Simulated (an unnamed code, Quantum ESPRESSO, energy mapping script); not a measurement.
**CrCuO2 in the delafossite structure: energy mapping under PBE+U (3.15 eV), QE, GBRV**

Aim: the exchange couplings of CrCuO2 in the delafossite structure from the energies of a few collinear orders, and the ordering temperature that they give.

Main program and level: Quantum ESPRESSO 7.5; PBE with U = 3.15 eV on Cr d, ortho-atomic projectors; plane waves, U on orthogonalised atomic orbitals unless named otherwise, collinear spin, no spin–orbit coupling.

### Step 1. The starting structure

It takes space group R-3m (No. 166, trigonal). Conventional cell: a = 2.968 Å, b = 2.968 Å, c = 16.877 Å, α = 90.00°, β = 90.00°, γ = 120.00°. Cu has 2 O at 1.82 Å nearest. Nearest to Cr lie 6 O at 1.98 Å. Nearest to O lie 1 Cu at 1.82 Å and 3 Cr at 1.98 Å. delafossite prototype, lattice guessed from radii. Farther neighbours and most contacts between anions are not listed.

This cell was built for the study (delafossite prototype, lattice guessed from radii), not taken from an experiment; the compound need not form in this structure.

The cell was relaxed beforehand in the unnamed code under PBEsol with U = 3.68 eV on Cr d, ortho-atomic projectors, D3(BJ) dispersion, from parallel moments.

A Hubbard U penalises fractional filling of the shell. It raises the cost of virtual hops to the neighbours, so couplings that rest on such hops usually weaken. These runs use Quantum ESPRESSO.

### Step 2. Which atoms carry moments

One run in the crystal's own cell, under PBE with U = 2.8 eV on Cr d, ortho-atomic projectors, Quantum ESPRESSO with GBRV potentials, shows which elements keep a moment. Transition or f elements with 0.3 μB or more enter the spin model; moments induced on other atoms do not.

Contents of pw.in:

```
&control
  calculation = 'scf'
  prefix = 'pw'
  outdir = './tmp/'
  pseudo_dir = './pseudo/'
  verbosity = 'low'
/
&system
  ibrav = 0
  nat = 4
  ntyp = 3
  ecutwfc = 45
  ecutrho = 360
  nbnd = 36
  occupations = 'smearing'
  smearing = 'fd'
  degauss = 0.00367493
  nspin = 2
  starting_magnetization(1) = 0.2143
/
&electrons
  conv_thr = 1.0e-08
  electron_maxstep = 120
  mixing_beta = 0.3
  mixing_mode = 'plain'
/
ATOMIC_SPECIES
  Cr 51.9961 Cr.upf
  Cu 63.5460 Cu.upf
  O 15.9990 O.upf
CELL_PARAMETERS angstrom
  1.48403568 0.85680840 5.62551626
  -1.48403568 0.85680840 5.62551626
  0.00000000 -1.71361680 5.62551626
ATOMIC_POSITIONS crystal
  Cr 0.50000000 0.50000000 0.50000000
  Cu 0.00000000 0.00000000 0.00000000
  O 0.10767756 0.10767756 0.10767756
  O 0.89232244 0.89232244 0.89232244
K_POINTS automatic
  8 8 8 0 0 0
HUBBARD {ortho-atomic}
U Cr-3d 2.8
```

The run is started by

```console
$ OMP_NUM_THREADS=1 mpirun -n 8 pw.x -nk 8 -in pw.in > pw.out
```

What it wrote:

```text
Program PWSCF v.7.5 starts
[...]
unit-cell volume          =     289.6265 (a.u.)^3
     number of atoms/cell      =            4
[...]
number of electrons       =        45.00
     number of Kohn-Sham states=           36
     kinetic-energy cutoff     =      45.0000  Ry
     charge density cutoff     =     360.0000  Ry
     scf convergence threshold =      1.0E-08
[...]
Exchange-correlation= SLA  PW   PBE  PBE
[...]
Hubbard projectors: ortho-atomic
     Hubbard parameters of DFT+U (Dudarev formulation) in eV:
[...]
atomic species   magnetization
[...]
12 Sym. Ops., with inversion, found
[...]
number of k points=    65  Fermi-Dirac smearing, width (Ry)=  0.0037
[...]
Number of occupied Hubbard levels =    3.4000
     Atomic wfc used for Hubbard projectors are orthogonalized
[...]
iteration #  1     ecut=    45.00 Ry     beta= 0.30
[...]
Number of occupied Hubbard levels =    3.8935
[...]
total energy              =    -641.71676713 Ry
     estimated scf accuracy    <       6.38714142 Ry
     total magnetization       =     2.99 Bohr mag/cell
     absolute magnetization    =     3.34 Bohr mag/cell
     iteration #  2     ecut=    45.00 Ry     beta= 0.30
[...]
total energy              =    -643.63092839 Ry
     estimated scf accuracy    <       3.30599321 Ry
     total magnetization       =     2.79 Bohr mag/cell
     absolute magnetization    =     2.98 Bohr mag/cell
     iteration #  3     ecut=    45.00 Ry     beta= 0.30
[...]
total energy              =    -643.85409935 Ry
     estimated scf accuracy    <       0.35675145 Ry
     total magnetization       =     3.00 Bohr mag/cell
     absolute magnetization    =     3.20 Bohr mag/cell
[...]
total energy              =    -643.89533823 Ry
[...]
iteration # 14     ecut=    45.00 Ry     beta= 0.30
[...]
total energy              =    -643.89533854 Ry
     estimated scf accuracy    <       0.00000002 Ry
     total magnetization       =     3.00 Bohr mag/cell
     absolute magnetization    =     3.16 Bohr mag/cell
     iteration # 15     ecut=    45.00 Ry     beta= 0.30
[...]
Magnetic moment per site  (integrated on atomic sphere of radius R)
     atom   1 (R=0.139)  charge= 10.9151  magn=  2.4819
     atom   2 (R=0.127)  charge= 16.1240  magn= -0.0057
     atom   3 (R=0.127)  charge=  5.1041  magn= -0.0223
     atom   4 (R=0.127)  charge=  5.1041  magn= -0.0223
     End of self-consistent calculation
     =================== HUBBARD OCCUPATIONS ===================
     ------------------------ ATOM    1 ------------------------
     Tr[ns(  1)] (up, down, total) =   3.59391  0.57702  4.17092
     Atomic magnetic moment for atom   1 =   3.01689
     SPIN  1
     eigenvalues:
       0.313  0.313  0.988  0.990  0.990
     eigenvectors (columns):
       0.000 -0.000 -1.000 -0.000 -0.000
      -0.455 -0.643  0.000 -0.585 -0.191
[...]
occupation matrix ns (before diag.):
[...]
SPIN  2
     eigenvalues:
[...]
eigenvectors (columns):
[...]
occupation matrix ns (before diag.):
[...]
-0.000  0.000  0.070  0.120  0.000
      -0.000  0.070 -0.000  0.000  0.120
     Number of occupied Hubbard levels =    4.1709
     Number of k-points >= 100: set verbosity='high' to print the bands.
     the Fermi energy is    12.5555 ev
!    total energy              =    -643.89533857 Ry
     estimated scf accuracy    <          7.3E-09 Ry
     smearing contrib. (-TS)   =      -0.00000000 Ry
     internal energy E=F+TS    =    -643.89533857 Ry
     The total energy is F=E-TS. E is the sum of the following terms:
     one-electron contribution =    -413.51883655 Ry
     hartree contribution      =     230.10539249 Ry
     xc contribution           =     -76.10905877 Ry
     ewald contribution        =    -384.47022797 Ry
     Hubbard energy            =       0.09739222 Ry
     total magnetization       =     3.00 Bohr mag/cell
     absolute magnetization    =     3.16 Bohr mag/cell
     convergence has been achieved in  15 iterations
=------------------------------------------------------------------------------=
   JOB DONE.
=------------------------------------------------------------------------------=
```

It took 59 s on 8 MPI ranks of Arm Neoverse V2, shared host; peak memory 1.4 GiB; 7.9 min of CPU time.

Spin moment in the sphere by atom:

| atom | spin moment in the sphere (μB) |
| --- | --- |
| Cu1 | -0.01 |
| Cr2 | 2.48 |
| O3 | -0.02 |
| O4 | -0.02 |

The run ends ferromagnetic; Cr carries the moments.

### Step 3. Order 1: parallel, cell A of 8 atoms

The parallel order is the zero of energy for this cell and mesh.

The potential files are GBRV's for PBE; pw.x takes the functional from them. The tables below number the atoms in the order of the source structure, while pw.in lists the atoms with a U first.

Contents of pw.in:

```
&control
  calculation = 'scf'
  prefix = 'pw'
  outdir = './tmp/'
  pseudo_dir = './pseudo/'
  verbosity = 'low'
/
&system
  ibrav = 0
  nat = 8
  ntyp = 3
  ecutwfc = 45
  ecutrho = 360
  nbnd = 67
  occupations = 'smearing'
  smearing = 'fd'
  degauss = 0.00367493
  nspin = 2
  starting_magnetization(1) = 0.2143
/
&electrons
  conv_thr = 2.0e-08
  electron_maxstep = 120
  mixing_beta = 0.3
  mixing_mode = 'plain'
/
ATOMIC_SPECIES
  Cr 51.9961 Cr.upf
  Cu 63.5460 Cu.upf
  O 15.9990 O.upf
CELL_PARAMETERS angstrom
  -1.48403568 2.57042520 0.00000000
  -4.45210704 -2.57042520 0.00000000
  1.48403568 0.85680840 5.62551626
ATOMIC_POSITIONS crystal
  Cr 0.50000000 0.00000000 0.50000000
  Cr 0.00000000 0.50000000 0.50000000
  Cu 0.50000000 0.50000000 0.00000000
  Cu 0.00000000 0.00000000 0.00000000
  O 0.50000000 0.60767756 0.32303268
  O 0.00000000 0.10767756 0.32303268
  O 0.50000000 0.39232244 0.67696732
  O 0.00000000 0.89232244 0.67696732
K_POINTS automatic
  7 4 4 0 0 0
HUBBARD {ortho-atomic}
U Cr-3d 3.15
```

What it wrote:

```text
[banner, memory and clock lines left out]
Program PWSCF v.7.5 starts
[...]
unit-cell volume          =     579.2530 (a.u.)^3
     number of atoms/cell      =            8
[...]
number of electrons       =        90.00
     number of Kohn-Sham states=           67
     kinetic-energy cutoff     =      45.0000  Ry
     charge density cutoff     =     360.0000  Ry
     scf convergence threshold =      2.0E-08
[...]
Exchange-correlation= SLA  PW   PBE  PBE
[...]
Hubbard projectors: ortho-atomic
     Hubbard parameters of DFT+U (Dudarev formulation) in eV:
[...]
atomic species   magnetization
[...]
4 Sym. Ops., with inversion, found
[...]
number of k points=    40  Fermi-Dirac smearing, width (Ry)=  0.0037
[...]
Number of occupied Hubbard levels =    6.8000
     Atomic wfc used for Hubbard projectors are orthogonalized
[...]
iteration #  1     ecut=    45.00 Ry     beta= 0.30
[...]
Number of occupied Hubbard levels =    7.9030
[...]
total energy              =   -1283.25042440 Ry
     estimated scf accuracy    <      13.05303337 Ry
     total magnetization       =     6.10 Bohr mag/cell
     absolute magnetization    =     6.89 Bohr mag/cell
     iteration #  2     ecut=    45.00 Ry     beta= 0.30
[...]
total energy              =   -1287.07195391 Ry
     estimated scf accuracy    <       7.78490691 Ry
     total magnetization       =     5.05 Bohr mag/cell
     absolute magnetization    =     5.64 Bohr mag/cell
     iteration #  3     ecut=    45.00 Ry     beta= 0.30
[...]
total energy              =   -1287.67579314 Ry
     estimated scf accuracy    <       0.82575066 Ry
     total magnetization       =     6.00 Bohr mag/cell
     absolute magnetization    =     6.48 Bohr mag/cell
     iteration #  4     ecut=    45.00 Ry     beta= 0.30
[...]
total energy              =   -1287.71589494 Ry
     estimated scf accuracy    <       0.15398344 Ry
     total magnetization       =     6.00 Bohr mag/cell
     absolute magnetization    =     6.40 Bohr mag/cell
     iteration #  5     ecut=    45.00 Ry     beta= 0.30
[...]
total energy              =   -1287.75791457 Ry
     estimated scf accuracy    <       0.20331139 Ry
     total magnetization       =     6.00 Bohr mag/cell
     absolute magnetization    =     6.47 Bohr mag/cell
     iteration #  6     ecut=    45.00 Ry     beta= 0.30
[...]
total energy              =   -1287.75728764 Ry
     estimated scf accuracy    <       0.03274455 Ry
     total magnetization       =     6.00 Bohr mag/cell
     absolute magnetization    =     6.44 Bohr mag/cell
     iteration #  7     ecut=    45.00 Ry     beta= 0.30
[...]
total energy              =   -1287.76590444 Ry
     estimated scf accuracy    <       0.00879368 Ry
     total magnetization       =     6.00 Bohr mag/cell
     absolute magnetization    =     6.40 Bohr mag/cell
     iteration #  8     ecut=    45.00 Ry     beta= 0.30
[...]
total energy              =   -1287.76633305 Ry
     estimated scf accuracy    <       0.00117630 Ry
     total magnetization       =     6.00 Bohr mag/cell
     absolute magnetization    =     6.37 Bohr mag/cell
     iteration #  9     ecut=    45.00 Ry     beta= 0.30
[...]
total energy              =   -1287.76641300 Ry
     estimated scf accuracy    <       0.00013936 Ry
     total magnetization       =     6.00 Bohr mag/cell
     absolute magnetization    =     6.37 Bohr mag/cell
     iteration # 10     ecut=    45.00 Ry     beta= 0.30
[...]
total energy              =   -1287.76638046 Ry
     estimated scf accuracy    <       0.00032068 Ry
     total magnetization       =     6.00 Bohr mag/cell
     absolute magnetization    =     6.37 Bohr mag/cell
     iteration # 11     ecut=    45.00 Ry     beta= 0.30
[...]
total energy              =   -1287.76644898 Ry
     estimated scf accuracy    <       0.00006908 Ry
     total magnetization       =     6.00 Bohr mag/cell
     absolute magnetization    =     6.35 Bohr mag/cell
     iteration # 12     ecut=    45.00 Ry     beta= 0.30
[...]
total energy              =   -1287.76646318 Ry
     estimated scf accuracy    <       0.00000526 Ry
     total magnetization       =     6.00 Bohr mag/cell
     absolute magnetization    =     6.35 Bohr mag/cell
     iteration # 13     ecut=    45.00 Ry     beta= 0.30
[...]
total energy              =   -1287.76646417 Ry
     estimated scf accuracy    <       0.00000091 Ry
     total magnetization       =     6.00 Bohr mag/cell
     absolute magnetization    =     6.35 Bohr mag/cell
     iteration # 14     ecut=    45.00 Ry     beta= 0.30
[...]
total energy              =   -1287.76646447 Ry
[...]
------------------------ ATOM    1 ------------------------
     Tr[ns(  1)] (up, down, total) =   3.59345  0.56765  4.16110
     Atomic magnetic moment for atom   1 =   3.02581
     SPIN  1
     eigenvalues:
       0.312  0.312  0.988  0.991  0.991
     eigenvectors (columns):
       0.000 -0.000  1.000  0.001  0.000
      -0.394 -0.682  0.001 -0.534  0.308
       0.682 -0.394  0.000 -0.308 -0.534
       0.534 -0.308 -0.001  0.394  0.682
      -0.308 -0.534 -0.001  0.682 -0.394
     occupation matrix ns (before diag.):
       0.988 -0.000 -0.000 -0.000 -0.000
      -0.000  0.570  0.000  0.000 -0.329
      -0.000  0.000  0.570 -0.329  0.000
      -0.000  0.000 -0.329  0.733 -0.000
[...]
SPIN  2
     eigenvalues:
[...]
eigenvectors (columns):
[...]
occupation matrix ns (before diag.):
[...]
------------------------ ATOM    2 ------------------------
     Tr[ns(  2)] (up, down, total) =   3.59344  0.56764  4.16107
     Atomic magnetic moment for atom   2 =   3.02580
     SPIN  1
     eigenvalues:
[...]
eigenvectors (columns):
[...]
occupation matrix ns (before diag.):
[...]
SPIN  2
     eigenvalues:
[...]
eigenvectors (columns):
[...]
occupation matrix ns (before diag.):
       0.046  0.000  0.000  0.000  0.000
       0.000  0.143 -0.000 -0.000  0.070
       0.000 -0.000  0.143  0.070 -0.000
       0.000 -0.000  0.070  0.118  0.000
       0.000  0.070 -0.000  0.000  0.118
     Number of occupied Hubbard levels =    8.3222
 ------ SPIN UP ------------
          k = 0.0000 0.0000 0.0000 (  2935 PWs)   bands (ev):
   -99.9273 -99.9264 -61.4852 -61.4642 -57.5058 -57.5045 -57.2577 -57.2485
   -57.2452 -57.2451 -32.9407 -32.8024 -32.7942 -32.7679 -32.7525 -32.7525
    -8.3719  -7.2033  -6.8637  -6.7745   3.2826   3.8141   5.6565   5.8423
     5.9380   5.9380   6.5237   7.6391   7.9477   7.9656   8.0337   8.4883
     8.9925   8.9925   9.1534   9.1534   9.3524   9.6174   9.7014   9.7839
     9.9513   9.9513  10.3119  10.3310  10.3310  10.5750  10.5800  11.6541
    14.3373  14.3759  14.8232  15.0032  15.0508  15.0508  18.6141  18.8702
    20.6948  21.2031  24.2834  24.4941  24.6402  24.7725  26.1234  26.6835
    29.0090  29.0090  30.0298
          k = 0.0000 0.0000 0.1319 (  2937 PWs)   bands (ev):
   -99.9273 -99.9264 -61.4852 -61.4642 -57.5058 -57.5045 -57.2576 -57.2485
   -57.2452 -57.2452 -32.9407 -32.8025 -32.7942 -32.7679 -32.7525 -32.7525
[...]
28.8020  28.8020  29.9042
          k =-0.0000 0.0000-0.2638 (  2906 PWs)   bands (ev):
[...]
28.6562  28.6562  29.7887
          k =-0.1250-0.0722 0.0440 (  2929 PWs)   bands (ev):
[...]
27.3306  27.6587  28.1927
          k =-0.1250-0.0722 0.1759 (  2919 PWs)   bands (ev):
[...]
27.8443  28.0182  28.0356
          k =-0.1250-0.0722-0.2198 (  2935 PWs)   bands (ev):
[...]
27.0468  27.8904  28.4189
          k =-0.1250-0.0722-0.0879 (  2930 PWs)   bands (ev):
[... cut ...]
[...]
26.6473  26.8655  27.7003
          k =-0.1429 0.2474 0.1319 (  2966 PWs)   bands (ev):
[...]
26.7742  27.0266  27.8837
          k =-0.1429 0.2474-0.2638 (  2960 PWs)   bands (ev):
[...]
26.2431  27.3794  27.9509
          k =-0.2679 0.1753 0.0440 (  2960 PWs)   bands (ev):
[...]
26.5799  27.1148  28.1644
          k =-0.2679 0.1753 0.1759 (  2951 PWs)   bands (ev):
[...]
k =-0.2679 0.1753-0.2198 (  2959 PWs)   bands (ev):
[...]
k =-0.2679 0.1753-0.0879 (  2958 PWs)   bands (ev):
[...]
k = 0.1071 0.3918-0.0879 (  2956 PWs)   bands (ev):
[...]
k = 0.1071 0.3918 0.0440 (  2956 PWs)   bands (ev):
[...]
k = 0.1071 0.3918-0.3517 (  2954 PWs)   bands (ev):
[...]
k =-0.2143 0.3712 0.0000 (  2946 PWs)   bands (ev):
[...]
k =-0.2143 0.3712 0.1319 (  2968 PWs)   bands (ev):
[...]
k =-0.2143 0.3712-0.2638 (  2980 PWs)   bands (ev):
[...]
k =-0.3393 0.2990 0.0440 (  2964 PWs)   bands (ev):
[...]
k =-0.3393 0.2990 0.1759 (  2969 PWs)   bands (ev):
[...]
k =-0.3393 0.2990-0.2198 (  2967 PWs)   bands (ev):
[...]
26.8773  26.9797  27.3480
          k =-0.3393 0.2990-0.0879 (  2962 PWs)   bands (ev):
[...]
27.1796  27.4444  27.7608
          k = 0.0357 0.5155-0.0879 (  2946 PWs)   bands (ev):
[...]
26.8743  26.8743  28.0645
          k = 0.0357 0.5155 0.0440 (  2958 PWs)   bands (ev):
[...]
26.7821  27.0447  27.6760
          k = 0.0357 0.5155-0.3517 (  2944 PWs)   bands (ev):
[...]
6.1328   6.1328   7.0430   7.0430   7.6857   7.6857   7.9686   7.9686
     9.2499   9.2499  10.1462  10.1463  10.4412  10.4412  10.5448  10.5448
    11.3349  11.3349  14.4788  14.4788  14.9259  14.9259  15.8573  15.8574
    15.9421  15.9421  16.5281  16.5281  16.8588  16.8589  19.1758  19.1759
    21.6528  21.6528  24.3892  24.3892  24.6385  24.6385  25.7039  25.7039
    26.9280  26.9280  27.6991
     the Fermi energy is    12.5639 ev
!    total energy              =   -1287.76646456 Ry
     estimated scf accuracy    <       0.00000002 Ry
     smearing contrib. (-TS)   =      -0.00000000 Ry
     internal energy E=F+TS    =   -1287.76646456 Ry
     The total energy is F=E-TS. E is the sum of the following terms:
     one-electron contribution =    -827.01823615 Ry
     hartree contribution      =     460.19798381 Ry
     xc contribution           =    -152.22259041 Ry
     ewald contribution        =    -768.94045594 Ry
     Hubbard energy            =       0.21683413 Ry
     total magnetization       =     6.00 Bohr mag/cell
     absolute magnetization    =     6.34 Bohr mag/cell
     convergence has been achieved in  15 iterations
```

It took 53 s on 8 MPI ranks; peak memory 1.3 GiB.

Spin moment in the sphere by atom:

| atom | spin moment in the sphere (μB) |
| --- | --- |
| Cu1 | -0.01 |
| Cu2 | -0.01 |
| Cr3 | 2.49 |
| Cr4 | 2.49 |
| O5 | -0.03 |
| O6 | -0.03 |
| O7 | -0.03 |
| O8 | -0.03 |

The run ends ferromagnetic.

[end of part 1 of 3]

[Logs and program files are shortened in this print: banners, set-up blocks, solver, clock and traceback lines can be left out without a mark of their own.]

[Logs are printed without paths, hosts, clocks, repeated set-up lines and the standing remarks that a program may print on its own settings, such as how far it seeks lower states.]

[Hosts, paths, dates, database ids (printed as entryN), source tags and the programs' standing remarks are cut or masked in the printed files.]

[Where a cell is said to come from a database of computed structures, the database is the Materials Project.]
